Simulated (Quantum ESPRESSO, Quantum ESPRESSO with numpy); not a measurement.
# Carriers in MgH2 (invented, CdI2 type), part 2 of 2

Wanted: the gap, valleys, effective masses and constant-relaxation-time transport of MgH2 (invented, CdI2 type).

Quantum ESPRESSO 7.5; DFT LDA, scalar-relativistic, plane waves, GBRV ultrasoft pseudopotentials.

So far. Step 6 (Bands along a path): On this path the gap is indirect, 3.66 eV, with the valence top between K and Γ and the conduction bottom between A and L. The least direct gap is 4.75 eV. Step 9 (Effective masses): The refined gap is 3.488 eV, 165 meV under the value on the ground-state mesh, which misses an extremum.

**10. Boltzmann transport at constant relaxation time**

Boltzmann transport with one relaxation time: doping only moves the chemical potential, and τ drops out of the Seebeck and Hall coefficients.

This step: DFT LDA, scalar-relativistic, plane waves, GBRV ultrasoft pseudopotentials (Quantum ESPRESSO with numpy post-processing).

Numbers from this step:

```
hole density-of-states mass at 300 K     : 4.47 m_e, all valleys
electron density-of-states mass at 300 K : 2 m_e, all valleys; rough where light
gap used                                 : 3.488 eV
```

Rigid bands, constant relaxation time; rows that the mesh does not resolve are left out; y agrees with x. Transport, by row, the first 40 of 48 rows:

```
T (K)  doping (cm^-3, + holes)  mu - E_VBM (eV)  S x (uV/K)  S z (uV/K)  sigma/tau x (1/(Ω m s))  sigma/tau z (1/(Ω m s))  kappa_e/tau x (W/(m K s))  kappa_e/tau z (W/(m K s))  S² sigma/tau x (W/(m K² s))  S² sigma/tau z (W/(m K² s))  R_H, B along z (cm³/C)  Lorenz number (1e-8 V²/K²)  conductivity mass (m_e)  minority/majority carriers  mean S with tau ~ 1/DOS (uV/K)
  300                 -1.00e21            3.656       -57.9       -55.6                  5.16e19                  3.34e19                    3.49e14                    2.25e14                      1.73e11                      1.03e11                -0.00463                        2.25                    0.619                    8.90e-63                           -30.6
  300                 -3.00e20            3.561      -117.2      -113.7                  1.74e19                  1.17e19                    1.07e14                    7.10e13                      2.39e11                      1.51e11                 -0.0145                        2.05                    0.546                    1.20e-60                           -77.3
  300                 -1.00e20            3.509      -193.1      -189.3                  5.97e18                  4.08e18                    3.44e13                    2.31e13                      2.22e11                      1.46e11                 -0.0426                        1.91                    0.528                    2.60e-59                          -147.6
  300                 -3.00e19             3.47      -289.1        -285                  1.81e18                  1.25e18                    1.01e13                    6.81e12                      1.51e11                      1.01e11                  -0.141                        1.85                    0.522                    4.10e-58                          -240.1
  300                 -1.00e19            3.438      -381.4      -377.2                  6.04e17                  4.18e17                    3.33e12                    2.25e12                      8.79e10                      5.95e10                  -0.423                        1.83                     0.52                    4.10e-57                          -331.1
  300                 -3.00e18            3.406      -484.3      -480.1                  1.81e17                  1.26e17                    9.97e11                    6.74e11                      4.25e10                      2.90e10                   -1.41                        1.82                    0.519                    4.70e-56                          -433.5
  300                 -1.00e18            3.378      -578.7      -574.5                  6.05e16                  4.20e16                    3.32e11                    2.25e11                      2.03e10                      1.38e10                   -4.23                        1.82                    0.519                    4.30e-55                          -527.8
  300                 -1.00e17            3.318        -777      -772.8                  6.05e15                  4.20e15                    3.32e10                    2.25e10                       3.65e9                       2.51e9                   -42.3                        1.82                    0.519                    4.30e-53                          -726.1
  300                  1.00e17           0.2009       891.6       893.1                  1.92e15                  4.81e15                    1.03e10                    2.57e10                       1.53e9                       3.84e9                    24.3                        1.78                    0.977                    4.30e-53                           846.2
  300                  1.00e18           0.1413       693.2       694.7                  1.92e16                  4.81e16                    1.03e11                    2.57e11                       9.23e9                      2.32e10                    2.43                        1.78                    0.977                    4.30e-55                           647.9
  300                  3.00e18           0.1128       598.6       600.1                  5.76e16                  1.44e17                    3.08e11                    7.72e11                      2.07e10                      5.20e10                   0.809                        1.78                    0.977                    4.70e-56                           553.3
  300                  1.00e19           0.0815       495.1       496.6                  1.92e17                  4.81e17                    1.03e12                    2.58e12                      4.71e10                      1.19e11                   0.242                        1.78                    0.977                    4.20e-57                           450.1
  300                  3.00e19           0.0524         401       402.6                  5.76e17                  1.44e18                    3.09e12                    7.74e12                      9.26e10                      2.34e11                    0.08                        1.79                    0.977                    4.60e-58                           356.8
  300                  1.00e20           0.0188       299.4         301                  1.92e18                  4.81e18                    1.03e13                    2.59e13                      1.72e11                      4.36e11                  0.0233                        1.79                    0.978                    3.70e-59                             258
  300                  3.00e20          -0.0163       210.3       211.6                  5.73e18                  1.44e19                    3.14e13                    7.84e13                      2.53e11                      6.46e11                 0.00713                        1.82                     0.98                    3.20e-60                           176.4
  300                  1.00e21          -0.0698       120.4       120.7                  1.89e19                  4.79e19                    1.09e14                    2.73e14                      2.74e11                      6.97e11                 0.00168                        1.91                    0.988                    1.20e-61                           105.2
  600                 -1.00e21            3.643      -108.2      -104.7                  4.95e19                  3.18e19                    6.03e14                    3.84e14                      5.79e11                      3.49e11                -0.00471                        2.03                    0.646                    1.70e-31                           -72.9
  600                 -3.00e20            3.531      -189.6      -185.4                  1.62e19                  1.06e19                    1.80e14                    1.16e14                      5.82e11                      3.66e11                 -0.0151                        1.85                     0.59                    5.00e-30                          -141.9
  600                 -1.00e20            3.458      -276.7      -272.1                  5.53e18                  3.68e18                    5.94e13                    3.86e13                      4.24e11                      2.72e11                 -0.0446                        1.78                    0.573                    6.10e-29                          -225.4
  600                 -3.00e19             3.39      -377.6      -372.9                  1.68e18                  1.12e18                    1.77e13                    1.15e13                      2.39e11                      1.56e11                  -0.148                        1.75                    0.568                    7.60e-28                            -325
  600                 -1.00e19            3.332      -471.5      -466.7                  5.60e17                  3.74e17                    5.89e12                    3.84e12                      1.24e11                      8.15e10                  -0.443                        1.74                    0.566                    7.10e-27                          -418.4
  600                 -3.00e18            3.269      -574.9      -570.2                  1.68e17                  1.12e17                    1.77e12                    1.15e12                      5.56e10                      3.65e10                   -1.48                        1.74                    0.565                    8.00e-26                          -521.7
  600                 -1.00e18            3.212      -669.5      -664.8                  5.60e16                  3.75e16                    5.89e11                    3.84e11                      2.51e10                      1.66e10                   -4.43                        1.74                    0.565                    7.20e-25                          -616.3
  600                 -1.00e17            3.093      -867.9      -863.1                  5.60e15                  3.75e15                    5.89e10                    3.84e10                       4.22e9                       2.79e9                   -44.3                        1.74                    0.565                    7.20e-23                          -814.6
  600                  1.00e17           0.4566       969.3       968.5                  1.88e15                  4.73e15                    1.82e10                    4.43e10                       1.77e9                       4.44e9                    18.2                        1.58                    0.996                    7.20e-23                           942.9
  600                  1.00e18           0.3376       770.9       770.1                  1.88e16                  4.73e16                    1.82e11                    4.43e11                      1.12e10                      2.81e10                    1.82                        1.58                    0.996                    7.20e-25                           744.5
  600                  3.00e18           0.2807       676.2       675.4                  5.64e16                  1.42e17                    5.46e11                    1.33e12                      2.58e10                      6.47e10                   0.607                        1.58                    0.996                    8.00e-26                           649.9
  600                  1.00e19           0.2183       572.5       571.7                  1.88e17                  4.73e17                    1.82e12                    4.44e12                      6.16e10                      1.55e11                   0.182                        1.59                    0.996                    7.20e-27                           546.3
  600                  3.00e19            0.161         478       477.1                  5.64e17                  1.42e18                    5.47e12                    1.33e13                      1.29e11                      3.23e11                  0.0604                        1.59                    0.996                    7.90e-28                             452
  600                  1.00e20           0.0969       374.7       373.8                  1.88e18                  4.73e18                    1.83e13                    4.46e13                      2.64e11                      6.60e11                  0.0179                         1.6                    0.997                    6.90e-29                           349.7
  600                  3.00e20           0.0348       281.3       280.2                  5.62e18                  1.42e19                    5.56e13                    1.35e14                      4.45e11                      1.11e12                 0.00579                        1.62                    0.999                    6.90e-30                           258.7
  600                  1.00e21           -0.046       181.6       179.7                  1.86e19                  4.68e19                    1.94e14                    4.71e14                      6.13e11                      1.51e12                  0.0016                         1.7                     1.01                    4.30e-31                           164.7
  900                 -1.00e21             3.62      -147.4        -143                  4.76e19                  3.03e19                    8.25e14                    5.13e14                      1.03e12                      6.20e11                -0.00479                        1.92                    0.673                    6.50e-21                          -108.7
  900                 -3.00e20            3.485      -237.6      -232.8                  1.52e19                  9.82e18                    2.45e14                    1.54e14                      8.56e11                      5.32e11                 -0.0155                        1.78                    0.632                    1.20e-19                          -190.1
  900                 -1.00e20            3.387      -327.9        -323                  5.16e18                  3.36e18                    8.11e13                    5.13e13                      5.54e11                      3.50e11                 -0.0462                        1.74                    0.618                    1.30e-18                          -277.7
  900                 -3.00e19            3.289      -430.1      -425.1                  1.56e18                  1.02e18                    2.43e13                    1.54e13                      2.88e11                      1.84e11                  -0.153                        1.72                    0.614                    1.50e-17                          -378.9
  900                 -1.00e19            3.203      -524.3      -519.3                  5.20e17                  3.40e17                    8.09e12                    5.12e12                      1.43e11                      9.17e10                   -0.46                        1.71                    0.612                    1.40e-16                          -472.9
  900                 -3.00e18            3.109      -627.9      -622.9                  1.56e17                  1.02e17                    2.43e12                    1.54e12                      6.16e10                      3.96e10                   -1.53                        1.71                    0.612                    1.60e-15                          -576.3
  900                 -1.00e18            3.024      -722.6      -717.5                  5.21e16                  3.40e16                    8.09e11                    5.12e11                      2.72e10                      1.75e10                    -4.6                        1.71                    0.612                    1.40e-14                          -670.9
  900                 -1.00e17            2.845        -921      -915.9                  5.21e15                  3.40e15                    8.09e10                    5.12e10                       4.42e9                       2.86e9                     -46                        1.71                    0.612                    1.40e-12                          -869.3
```

Mean of the diagonal. The Seebeck coefficient by p-type doping:

```
p-type doping (cm^-3)  300 K (μV/K)  600 K (μV/K)  900 K (μV/K)
               1.0e17           892           969          1010
               1.0e18           694           771           811
               3.0e18           599           676           717
               1.0e19           496           572           613
               3.0e19           402           478           518
               1.0e20           300           374           415
               3.0e20           211           281           320
               1.0e21           120           181           219
```

Table of density of states by energy, zero at the valence-band maximum; read off at these points:

energy (eV), density of states (states/eV/cell) and a bar:
```
    -1.40       0.51 ######
    -1.20       0.85 ##########
    -1.00       2.51 ##############################
    -0.80       1.46 #################
    -0.60       1.11 #############
    -0.40       0.90 ###########
    -0.20       0.75 #########
     0.00       0.13 ##
     0.20       0.00 
     0.40       0.00 
     0.60       0.00 
     0.80       0.00 
     1.00       0.00 
     1.20       0.00 
     1.40       0.00 
     1.60       0.00 
     1.80       0.00 
     2.00       0.00 
     2.20       0.00 
     2.40       0.00 
     2.60       0.00 
     2.80       0.00 
     3.00       0.00 
     3.20       0.00 
     3.40       0.00 
     3.60       0.22 ###
     3.80       0.40 #####
     4.00       0.49 ######
     4.20       0.68 ########
     4.40       1.02 ############
     4.60       1.23 ###############
     4.70       1.35 ################
     4.80       1.05 #############
```

Settings: bands on 18×18×10 points, 1870 star functions (5 a point), sums on 96×96×55; no shift of the gap.

The thermal density-of-states mass of electrons, 2 mₑ, agrees with 2.0 mₑ from the curvature and the valley count.

**11. Outcome**

```
gap                                                      : 3.488 eV, indirect
valence-band maximum                                     : Γ–K at 0.55
conduction-band minimum                                  : k = (0, 0.45, -0.39)
electron masses (mₑ)                                     : 0.271, 0.735, 1.06
electron valleys                                         : 6
hole masses (mₑ)                                         : 0.588, 0.868, 3.41
hole valleys                                             : 6
Seebeck coefficient at 300 K, n-type 1e19 cm⁻³ (x, y, z) : -381, -381, -377 µV/K
Seebeck coefficient at 300 K, p-type 1e19 cm⁻³ (x, y, z) : 495, 495, 497 µV/K
```

What this shows: MgH2 (invented, CdI2 type) has an indirect gap of 3.49 eV at this level, from Γ–K at 0.55 to k = (0, 0.45, -0.39), with conductivity masses of 0.50 mₑ (from the curvature) for electrons and 0.95 mₑ for holes. The conduction valley is strongly anisotropic: its heaviest mass is 3.9 times its lightest. At 1e20 cm⁻³ and 300 K the power factor over τ is larger for holes, by a factor of 1.3; equal relaxation times are assumed, which favours heavy bands. Between 1e17 and 1e18 cm⁻³ the Seebeck coefficient of holes falls by 198 µV/K, the (k/e) ln 10 = 198 µV/K a decade of a non-degenerate gas. Semilocal functionals usually give gaps that are too small, and light masses that are too light along with them. The structure was built on a prototype and is not known to exist; its stability against other structures was not tested.

Measured cost of this study's runs, whether or not they are used above (Quantum ESPRESSO's pw.x, LDA, MgH2, 3 atoms, cutoff 45 Ry), all on 4 MPI ranks of Intel Xeon Platinum 8488C (Sapphire Rapids), shared host:

| run | k-mesh | dense mesh | runs | wall time |
| --- | --- | --- | --- | --- |
| SCF | 9×9×4 | – | 2 | 3.4 to 3.8 s each |
| cell relaxation | 9×9×4 | – | 1 | 34 s |
| states at fixed density | 18×18×10 | 18×18×10 | 1 | 9.5 s |
| bands at fixed density | – | – | 4 | 2.8 to 5.1 s each |

Each time is that of one step. Some steps read the files of earlier runs, which need not all be listed here.

[Launcher and loader lines and one remark on files are left out of these logs.]

[Logs are printed without paths, hosts, clocks, repeated set-up lines and the standing remarks that a program may print on its own settings, such as how far it seeks lower states.]

[Hosts, paths, dates, database ids (printed as entryN), source tags and the programs' standing remarks are cut or masked in the printed files.]
